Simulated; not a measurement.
# Surface bands of Pt(110), 11 layers

Which states of Pt(110), 11 layers live at the surface?

Method: plane-wave DFT, PBE, built-in PAW, in the first sound run; inputs show where later runs differ.

## Step 1: Starting point

The cell holds 11 atoms: 11 Pt. Cell: a = 3.920 Å, b = 2.772 Å, c = 31.859 Å, α = 90.0°, β = 90.0°, γ = 90.0°. Vacuum lies along c.

## Step 2: Relaxing the slab

The structure is relaxed first, because levels and dipoles at a surface follow the positions of the outer atoms.

input.yaml

```yaml
crystal:
  lattice:
    - [3.92, 0.0, 0.0]
    - [0.0, 2.7718585823, 0.0]
    - [0.0, 0.0, 31.8592929113]
  atoms:
    - { symbol: Pt, position: [0.0, 0.0, 0.2824921452] }
    - { symbol: Pt, position: [0.5, 0.5, 0.3259937162] }
    - { symbol: Pt, position: [0.0, 0.0, 0.3694952871] }
    - { symbol: Pt, position: [0.5, 0.5, 0.4129968581] }
    - { symbol: Pt, position: [0.0, 0.0, 0.456498429] }
    - { symbol: Pt, position: [0.5, 0.5, 0.5] }
    - { symbol: Pt, position: [0.0, 0.0, 0.543501571] }
    - { symbol: Pt, position: [0.5, 0.5, 0.5870031419] }
    - { symbol: Pt, position: [0.0, 0.0, 0.6305047129] }
    - { symbol: Pt, position: [0.5, 0.5, 0.6740062838] }
    - { symbol: Pt, position: [0.0, 0.0, 0.7175078548] }
kpoints:
  mp_grid: { grid: [10, 14, 1] }
hamiltonian:
  xc: pbe
scf:
  occupations: { method: fermi_dirac, width: 0.1 }
  convergence: { dr2_threshold: 1.0e-08 }
efield:
  axis: 3
  dipole_correction: true
  ramp_position: 0.97
  ramp_width: 0.06
relax:
  f_tol: 0.01
  max_steps: 60
  constraints: [{ sites: [3, 4, 5, 6, 7] }]
output:
  write_potential: true
  write_density: true
  volumetric_format: npy
```

Command:

```bash
> dft run input.yaml --threads 4 --pin off --max-ram 12288MiB --backend cpu --events-out ev --progress --plain --runs-dir out
```

Numbers of over 12 decimals in the logs are rounded to 6 here.

What it wrote:

```text
Engine: dft, aarch64-unknown-linux-gnu
Pseudopotentials: kind: paw
Pseudopotential: Pt, paw, valence charge 18, recommended cutoff 420 eV (normal), Pt.paw
Functional definition: PBE
  parameter kappa = 0.804
  parameter beta = 0.066725
  exchange = pbe_x(kappa = kappa, mu = beta*pi^2/3)
  correlation = pbe_c(beta = beta)
Crystal: 11 atoms, lattice volume = 346.173 Å³
Basis set: ecut = 420 eV, 6779 PW (Γ), exchange–correlation on 54×40×432 points (8 copies of the dense FFT grid, shifted against one another)
Bands: 119, of which v1, the nominal top of the filled ones, is band 99 counted from 1 (98 counted from 0)
Symmetry: 4 space group operations
k-points: 48 of 140
Non-local potential: Pt, projectors of the file, l = 0: 3, l = 1: 2, l = 2: 2, l = 3: 1
PAW form: soft (Blöchl's): semilocal exchange-correlation on the pseudo side does not see the compensation charge
PAW one-centre angular grid: Pt, 590 points (default); XC on 64 Gauss nodes
Initial density: superposition of atomic densities (neutral atoms: chi_scale 0, normalization atom), corrected by the library's trained network
Initial wavefunctions: pseudopotential atomic-orbital guess
Functional: x = pbe(κ = 0.804, μ = 0.219515), c = pbe(β = 0.066725)
SCF iter   1: F=—  HF=-137750.921688 eV  |F-HF|=—  |Δ(HF+E_count)|=         —  Δρ=1.81e-2  dr2=2.34e1  ethr=1.77e-3  p=0.000 e·Å  D=3.30e-13 V/Å  ΔV_dip=-0.00 eV  dr2_dipole=1.39e-6  V_vac-E_F(+/−)=4.83/4.83 eV  ⟨swp⟩=7.6  Hψ=23645  notcnv=0  defer=167
efield: sawtooth ramp at fractional position 0.9700 (set: `efield.ramp_position`, or a place that a band, a saddle search or an elastic batch's reference lends), width 0.0600; the density the first Hamiltonian is built on has a dipole p = 0.000 e·Å; the dipole correction subtracts the counter field D = 3.30e-13 V/Å, which shifts the + side's vacuum level by -0.00 eV against the − side's; the planar-averaged density in the ramp window peaks in size at 4.8e-6 e/Å³
preconditioner: auto → LDOS  [metal: Δε(μ)=0.006 eV  Ē_g=7.573 eV  σ=0.100 eV  W_gap=0.02  n_scr=84 (ndim 8)  ℏωp=20.9 eV  f_vac=0.480  D(μ)=19.21/eV (n_scr^D=192)  β→1.0]
SCF iter   2: F=—  HF=-137750.698815 eV  |F-HF|=—  |Δ(HF+E_count)|=   2.23e-1  Δρ=4.63e-3  dr2=2.25e-1  ethr=1.77e-3  p=0.000 e·Å  D=4.18e-6 V/Å  ΔV_dip=-0.00 eV  dr2_dipole=2.36e-6  V_vac-E_F(+/−)=5.37/5.37 eV  ⟨swp⟩=2.1  Hψ=6783  notcnv=0  defer=258
SCF iter   3: F=—  HF=-137750.701532 eV  |F-HF|=—  |Δ(HF+E_count)|=   2.72e-3  Δρ=2.69e-3  dr2=6.20e-2  ethr=1.14e-4  p=-0.000 e·Å  D=-1.18e-6 V/Å  ΔV_dip=0.00 eV  dr2_dipole=1.72e-7  V_vac-E_F(+/−)=5.26/5.26 eV  ⟨swp⟩=2.0  Hψ=8265  notcnv=0  defer=281
SCF iter   4: F=—  HF=-137750.693111 eV  |F-HF|=—  |Δ(HF+E_count)|=   8.42e-3  Δρ=7.05e-4  dr2=3.41e-3  ethr=3.13e-5  p=0.000 e·Å  D=4.54e-7 V/Å  ΔV_dip=-0.00 eV  dr2_dipole=1.01e-7  V_vac-E_F(+/−)=5.34/5.34 eV  ⟨swp⟩=2.0  Hψ=8177  notcnv=0  defer=281
SCF iter   5: F=—  HF=-137750.692897 eV  |F-HF|=—  |Δ(HF+E_count)|=   2.14e-4  Δρ=3.12e-4  dr2=1.38e-3  ethr=1.72e-6  p=0.000 e·Å  D=4.48e-8 V/Å  ΔV_dip=-0.00 eV  dr2_dipole=7.22e-9  V_vac-E_F(+/−)=5.33/5.33 eV  ⟨swp⟩=2.6  Hψ=8955  notcnv=0  defer=281
SCF iter   6: F=—  HF=-137750.692826 eV  |F-HF|=—  |Δ(HF+E_count)|=   7.03e-5  Δρ=1.54e-4  dr2=2.84e-4  ethr=6.95e-7  p=-0.000 e·Å  D=-7.59e-8 V/Å  ΔV_dip=0.00 eV  dr2_dipole=1.60e-10  V_vac-E_F(+/−)=5.33/5.33 eV  ⟨swp⟩=1.4  Hψ=5493  notcnv=0  defer=281
SCF iter   7: F=—  HF=-137750.692824 eV  |F-HF|=—  |Δ(HF+E_count)|=   2.07e-6  Δρ=4.51e-5  dr2=1.52e-5  ethr=1.43e-7  p=-0.000 e·Å  D=-2.32e-8 V/Å  ΔV_dip=0.00 eV  dr2_dipole=8.09e-10  V_vac-E_F(+/−)=5.33/5.33 eV  ⟨swp⟩=2.1  Hψ=6975  notcnv=0  defer=281
SCF iter   8: F=—  HF=-137750.693356 eV  |F-HF|=—  |Δ(HF+E_count)|=   5.32e-4  Δρ=1.84e-5  dr2=5.67e-6  ethr=7.70e-9  p=-0.000 e·Å  D=-6.99e-9 V/Å  ΔV_dip=0.00 eV  dr2_dipole=5.66e-11  V_vac-E_F(+/−)=5.34/5.34 eV  ⟨swp⟩=2.0  Hψ=8202  notcnv=0  defer=270
SCF iter   9: F=—  HF=-137750.693356 eV  |F-HF|=—  |Δ(HF+E_count)|=   2.59e-7  Δρ=8.61e-6  dr2=8.59e-7  ethr=2.87e-9  p=0.000 e·Å  D=1.01e-9 V/Å  ΔV_dip=-0.00 eV  dr2_dipole=4.83e-12  V_vac-E_F(+/−)=5.34/5.34 eV  ⟨swp⟩=2.0  Hψ=7405  notcnv=0  defer=270
SCF iter  10: F=—  HF=-137750.693356 eV  |F-HF|=—  |Δ(HF+E_count)|=   2.87e-8  Δρ=4.42e-6  dr2=1.28e-7  ethr=4.34e-10  p=0.000 e·Å  D=2.15e-9 V/Å  ΔV_dip=-0.00 eV  dr2_dipole=7.84e-12  V_vac-E_F(+/−)=5.34/5.34 eV  ⟨swp⟩=2.0  Hψ=7989  notcnv=0  defer=270
SCF iter  11: F=—  HF=-137750.693356 eV  |F-HF|=—  |Δ(HF+E_count)|=   2.87e-8  Δρ=1.40e-6  dr2=2.05e-8  ethr=6.45e-11  p=0.000 e·Å  D=1.19e-9 V/Å  ΔV_dip=-0.00 eV  dr2_dipole=1.78e-12  V_vac-E_F(+/−)=5.34/5.34 eV  ⟨swp⟩=2.4  Hψ=8602  notcnv=0  defer=270
SCF iter  12: F=-137750.693356 eV  HF=-137750.693356 eV  |F-HF|=1.16e-8  |Δ(HF+E_count)|=   2.03e-8  Δρ=4.15e-7  dr2=6.63e-10  ethr=5.05e-12  p=0.000 e·Å  D=2.25e-9 V/Å  ΔV_dip=-0.00 eV  dr2_dipole=5.68e-12  V_vac-E_F(+/−)=5.34/5.34 eV  ⟨swp⟩=9.8  Hψ=37870  notcnv=0
SCF 1 converged in 12 iterations: F = -137750.693356 eV  dr2 = 6.63e-10
  greatest PAW one-centre occupation: 1.000 electrons in one spin orbital (limit 2), on the Pt atom at site 2 (counted from 0), in its partial waves of l = 0
relax step   1: F+E_penalty+E_count = -137750.69335592 eV  Δ(F+E_penalty+E_count) = +0.000e0 eV  max|allowed force component| = 1.110e0 eV/Å  Δτ_max = 0.0000 Å  (12 SCF iters, accepted)
Initial density: handed on by an earlier stage of this run
Initial wavefunctions: those handed on with the density
iter 1 solved again at ethr=1.01e-3 eV; its pass at ethr=3.10e-3 eV (dr2=2.01e0 eV) is discarded
SCF iter   1: F=—  HF=-137750.902852 eV  |F-HF|=—  |Δ(HF+E_count)|=         —  Δρ=1.23e-2  dr2=2.02e0  ethr=1.01e-3  p=0.000 e·Å  D=2.25e-9 V/Å  ΔV_dip=-0.00 eV  dr2_dipole=3.59e-11  V_vac-E_F(+/−)=5.33/5.33 eV  ⟨swp⟩=1.1  Hψ=21504  notcnv=0  defer=260
efield: sawtooth ramp at fractional position 0.9700 (set: `efield.ramp_position`, or a place that a band, a saddle search or an elastic batch's reference lends), width 0.0600; the density the first Hamiltonian is built on has a dipole p = 0.000 e·Å; the dipole correction subtracts the counter field D = 2.25e-9 V/Å, which shifts the + side's vacuum level by -0.00 eV against the − side's; the planar-averaged density in the ramp window peaks in size at 2.9e-6 e/Å³
preconditioner: auto → LDOS  [metal: Δε(μ)=0.003 eV  Ē_g=7.656 eV  σ=0.100 eV  W_gap=0.01  n_scr=84 (ndim 8)  ℏωp=20.9 eV  f_vac=0.477  D(μ)=20.11/eV (n_scr^D=214)  β→1.0]
[...]
SCF iter   9: F=—  HF=-137750.859375 eV  |F-HF|=—  |Δ(HF+E_count)|=   2.13e-8  Δρ=2.78e-6  dr2=7.55e-8  ethr=1.25e-10  p=0.000 e·Å  D=5.28e-9 V/Å  ΔV_dip=-0.00 eV  dr2_dipole=5.55e-14  V_vac-E_F(+/−)=5.35/5.35 eV  ⟨swp⟩=1.7  Hψ=6031  notcnv=0  defer=310
SCF iter  10: F=-137750.859376 eV  HF=-137750.859376 eV  |F-HF|=2.71e-9  |Δ(HF+E_count)|=   2.32e-8  Δρ=5.97e-7  dr2=2.23e-9  ethr=5.05e-12  p=0.000 e·Å  D=3.37e-10 V/Å  ΔV_dip=-0.00 eV  dr2_dipole=2.93e-12  V_vac-E_F(+/−)=5.35/5.35 eV  ⟨swp⟩=8.6  Hψ=39681  notcnv=0
SCF 3 converged in 10 iterations: F = -137750.859376 eV  dr2 = 2.23e-9
  greatest PAW one-centre occupation: 1.000 electrons in one spin orbital (limit 2), on the Pt atom at site 6 (counted from 0), in its partial waves of l = 0
relax step   3: F+E_penalty+E_count = -137750.85937552 eV  Δ(F+E_penalty+E_count) = -9.207e-3 eV  max|allowed force component| = 2.595e-2 eV/Å  Δτ_max = 0.0220 Å  (10 SCF iters, accepted)
SCF iter   1: F=—  HF=-137750.858972 eV  |F-HF|=—  |Δ(HF+E_count)|=         —  Δρ=2.91e-4  dr2=3.28e-4  ethr=2.56e-5  p=0.000 e·Å  D=3.37e-10 V/Å  ΔV_dip=-0.00 eV  dr2_dipole=1.03e-11  V_vac-E_F(+/−)=5.35/5.35 eV  ⟨swp⟩=2.0  Hψ=8411  notcnv=0  defer=310
efield: sawtooth ramp at fractional position 0.9700 (set: `efield.ramp_position`, or a place that a band, a saddle search or an elastic batch's reference lends), width 0.0600; the density the first Hamiltonian is built on has a dipole p = 0.000 e·Å; the dipole correction subtracts the counter field D = 3.37e-10 V/Å, which shifts the + side's vacuum level by -0.00 eV against the − side's; the planar-averaged density in the ramp window peaks in size at 3.0e-6 e/Å³
preconditioner: auto → LDOS  [metal: Δε(μ)=0.003 eV  Ē_g=7.657 eV  σ=0.100 eV  W_gap=0.01  n_scr=84 (ndim 8)  ℏωp=20.9 eV  f_vac=0.476  D(μ)=20.34/eV (n_scr^D=218)  β→1.0]
SCF iter   2: F=—  HF=-137750.858959 eV  |F-HF|=—  |Δ(HF+E_count)|=   1.31e-5  Δρ=1.25e-4  dr2=9.25e-5  ethr=1.66e-7  p=-0.000 e·Å  D=-2.15e-9 V/Å  ΔV_dip=0.00 eV  dr2_dipole=7.25e-13  V_vac-E_F(+/−)=5.35/5.35 eV  ⟨swp⟩=2.5  Hψ=9968  notcnv=0  defer=312
SCF iter   3: F=—  HF=-137750.858964 eV  |F-HF|=—  |Δ(HF+E_count)|=   5.41e-6  Δρ=4.42e-5  dr2=2.98e-5  ethr=4.67e-8  p=0.000 e·Å  D=2.28e-9 V/Å  ΔV_dip=-0.00 eV  dr2_dipole=5.76e-13  V_vac-E_F(+/−)=5.35/5.35 eV  ⟨swp⟩=2.4  Hψ=8825  notcnv=0  defer=312
SCF iter   4: F=—  HF=-137750.858964 eV  |F-HF|=—  |Δ(HF+E_count)|=   2.82e-7  Δρ=2.34e-5  dr2=5.81e-6  ethr=1.51e-8  p=0.000 e·Å  D=2.29e-9 V/Å  ΔV_dip=-0.00 eV  dr2_dipole=8.49e-13  V_vac-E_F(+/−)=5.35/5.35 eV  ⟨swp⟩=2.0  Hψ=7897  notcnv=0  defer=312
SCF iter   5: F=—  HF=-137750.859496 eV  |F-HF|=—  |Δ(HF+E_count)|=   5.32e-4  Δρ=9.10e-6  dr2=1.10e-6  ethr=2.94e-9  p=0.000 e·Å  D=4.45e-9 V/Å  ΔV_dip=-0.00 eV  dr2_dipole=2.69e-11  V_vac-E_F(+/−)=5.35/5.35 eV  ⟨swp⟩=1.4  Hψ=5935  notcnv=0  defer=312
SCF iter   6: F=—  HF=-137750.859496 eV  |F-HF|=—  |Δ(HF+E_count)|=   1.15e-7  Δρ=2.40e-6  dr2=4.07e-8  ethr=5.56e-10  p=0.000 e·Å  D=1.74e-9 V/Å  ΔV_dip=-0.00 eV  dr2_dipole=6.97e-13  V_vac-E_F(+/−)=5.35/5.35 eV  ⟨swp⟩=2.0  Hψ=6793  notcnv=0  defer=312
SCF iter   7: F=-137750.859496 eV  HF=-137750.859496 eV  |F-HF|=1.75e-9  |Δ(HF+E_count)|=   1.85e-8  Δρ=9.23e-7  dr2=6.91e-9  ethr=5.05e-12  p=-0.000 e·Å  D=-1.76e-9 V/Å  ΔV_dip=0.00 eV  dr2_dipole=2.50e-12  V_vac-E_F(+/−)=5.35/5.35 eV  ⟨swp⟩=10.0  Hψ=40008  notcnv=0
SCF 4 converged in 7 iterations: F = -137750.859496 eV  dr2 = 6.91e-9
  greatest PAW one-centre occupation: 1.000 electrons in one spin orbital (limit 2), on the Pt atom at site 4 (counted from 0), in its partial waves of l = 0
relax step   4: F+E_penalty+E_count = -137750.85949577 eV  Δ(F+E_penalty+E_count) = -1.202e-4 eV  max|allowed force component| = 1.916e-3 eV/Å  Δτ_max = 0.0050 Å  (7 SCF iters, accepted)
NSCF: frozen V_eff on 48 k-points
the band table was solved once a step of the walk had ended and its energy, with any forces and stress, was formed, with the checks that follow a solve (29094 applications of the Hamiltonian). They found nothing against the state; the energy, forces and stress were not computed again (output.eigenvalues in the input reference)
WARN: The output density's exchange-correlation potential varies sharply where the density is thin. Do not read a vacuum level from v_tot or v_xc, or from such a field of the output density. On a cell that repeats whose density bears no net charge and no dipole along the vacuum's axis use v_es (v_loc + v_h of the components); under efield.dipole_correction with no amplitude use v_es + v_field, which holds any externa [...]
SCF converged after 7 iterations
Free energy (F): -137750.859496 eV
Harris-Foulkes:  -137750.859496 eV  (|F-HF|=1.75e-9)
Internal energy: -137750.213442 eV  (E = F + TS)
E sigma→0 (E₀):  -137750.536469 eV
Entropy (-TS):   -0.646054 eV (-58.732 meV/atom)
Fermi energy:    8.390793 eV
Dipole field:    D = -0.000002 V/Å  (p = -0.000003 e·Å, saw-weighted, corrected)
Work function:   Φ+ = 5.3454 eV   Φ− = 5.3453 eV
Levels:          The Fermi level and band energies are counted from a zero that moves with the ramp; work functions are not
--- Per-component energies (eV) ---
  E_band       = -4336.774015
  E_kinetic    = 7011.326199
  E_local      = -477648.494203  (includes V_loc(G=0)·N_el)
  E_nonlocal   = 2200.544239
  E_hartree    = 235300.387393
  E_xc         = -2876.302973
  E_vxc        = -3326.558269  (∫ρ·V_xc dr)
  E_paw        = -103994.667359  (= ΣΔE_a)
  E_vpaw       = -3174.378216  (= ΣTr[D̂ρ^β])
  E_aug_tail   = 0.002207  (compensation charges beyond the density's cutoff)
  E_efield     = 0.000000  (sawtooth field / dipole correction)
  E_vefield    = 0.000000  (∫n·V_field dr)
  E_ewald      = 202256.991056
  E_smearing   = -0.646054  (= −TS)
  E_closure    = -0.000000  (closes the sum)
  Σ components = -137750.859496   (vs F -137750.859496, Δ=0.00e0)
--- Forces (eV/Å), atoms counted from 1 ---
  atom   1  Pt    -0.00000000     0.00000000    -0.00081156
  atom   2  Pt    -0.00000000     0.00000000    -0.00191626
  atom   3  Pt     0.00000000     0.00000000     0.00068336
  atom   4  Pt    -0.00000000     0.00000000    -0.46614634
  atom   5  Pt    -0.00000000     0.00000000    -0.21738289
  atom   6  Pt     0.00000000     0.00000000     0.00000009
  atom   7  Pt     0.00000000     0.00000000     0.21738302
  atom   8  Pt     0.00000000     0.00000000     0.46614620
  atom   9  Pt    -0.00000000     0.00000000    -0.00068321
  atom  10  Pt     0.00000000     0.00000000     0.00191597
  atom  11  Pt     0.00000000     0.00000000     0.00081149
  max |Σ_I F_I| component: 1.28e-7 eV/Å
--- Band table (eV; the first three rows and the last of 48) ---
  k-point 0: bands = [... 95 lower, 7.6516, 8.0663, 8.1134, 8.1928, 8.3206, 8.4391, 8.5511, 8.7814, ... 16 higher]
  k-point 1: bands = [... 95 lower, 7.7005, 7.9579, 8.1411, 8.1936, 8.2518, 8.3023, 8.4477, 8.7015, ... 16 higher]
  k-point 2: bands = [... 95 lower, 7.7876, 7.8665, 7.8751, 8.0005, 8.1249, 8.3675, 8.5994, 8.8351, ... 16 higher]
  k-point 47: bands = [... 95 lower, 8.5179, 8.5350, 8.6756, 8.7676, 8.8612, 9.0441, 10.4516, 10.6191, ... 16 higher]
--- Relaxed structure (4 steps of the walk, 4 accepted, 0 SCFs on fresh bases) ---
  F+E_penalty+E_count = -137750.85949577 eV   max|allowed force component| = 1.916e-3 eV/Å
  atoms:
    - { symbol: Pt, position: [-1.4028692433023383e-18, 0.0, 0.281456] }
    - { symbol: Pt, position: [0.5, 0.5, 0.320629] }
    - { symbol: Pt, position: [-1.938140262456615e-18, 0.0, 0.368063] }
    - { symbol: Pt, position: [0.5, 0.5, 0.412997] }
    - { symbol: Pt, position: [0.0, 0.0, 0.456498] }
    - { symbol: Pt, position: [0.5, 0.5, 0.500000] }
    - { symbol: Pt, position: [0.0, 0.0, 0.543501571] }
    - { symbol: Pt, position: [0.5, 0.5, 0.5870031419] }
    - { symbol: Pt, position: [1.9381416303465714e-18, 0.0, 0.631937] }
    - { symbol: Pt, position: [0.5, 0.5, 0.679371] }
    - { symbol: Pt, position: [1.4028749581156268e-18, 0.0, 0.718544] }
```

Elapsed: 3.6 min, on 4 threads of Arm Neoverse V2, shared host; peak memory 1.9 GiB.

Step by step:

```csv
step,energy less that of the first step (eV),largest force component (eV/Å)
1,0.0000,1.1096
2,-0.1568,0.2113
3,-0.1660,0.0259
4,-0.1661,0.0019
```

The run keeps the 4 symmetry operations that it works with, so distortions that break them were not tested.

The atoms that moved most (Å):

| atom | dx | dy | dz | length |
| --- | --- | --- | --- | --- |
| Pt10 | 0.000 | 0.000 | 0.171 | 0.171 |
| Pt2 | 0.000 | 0.000 | -0.171 | 0.171 |
| Pt9 | 0.000 | 0.000 | 0.046 | 0.046 |
| Pt3 | 0.000 | 0.000 | -0.046 | 0.046 |
| Pt11 | 0.000 | 0.000 | 0.033 | 0.033 |
| Pt1 | 0.000 | 0.000 | -0.033 | 0.033 |

This step gave:

- energy at zero smearing: -137750.5365 eV
- work function, upper face: 5.345 eV

The relaxation took 4 steps and lowered the energy by 0.17 eV; the largest force on the free atoms ends at 0.0019 eV/Å.

The work function of the upper face is 5.35 eV.

[end of part 1 of 3]

[Logs are printed without paths, hosts, clocks, repeated set-up lines and the standing remarks that a program may print on its own settings, such as how far it seeks lower states.]

[Hosts, paths, dates, database ids (printed as entryN), source tags and the programs' standing remarks are cut or masked in the printed files.]

[Maps of the electrostatic potential energy from the program leave out the sawtooth potential of an applied field or a dipole correction, so their vacuum need not be flat; planar profiles and work functions include it.]
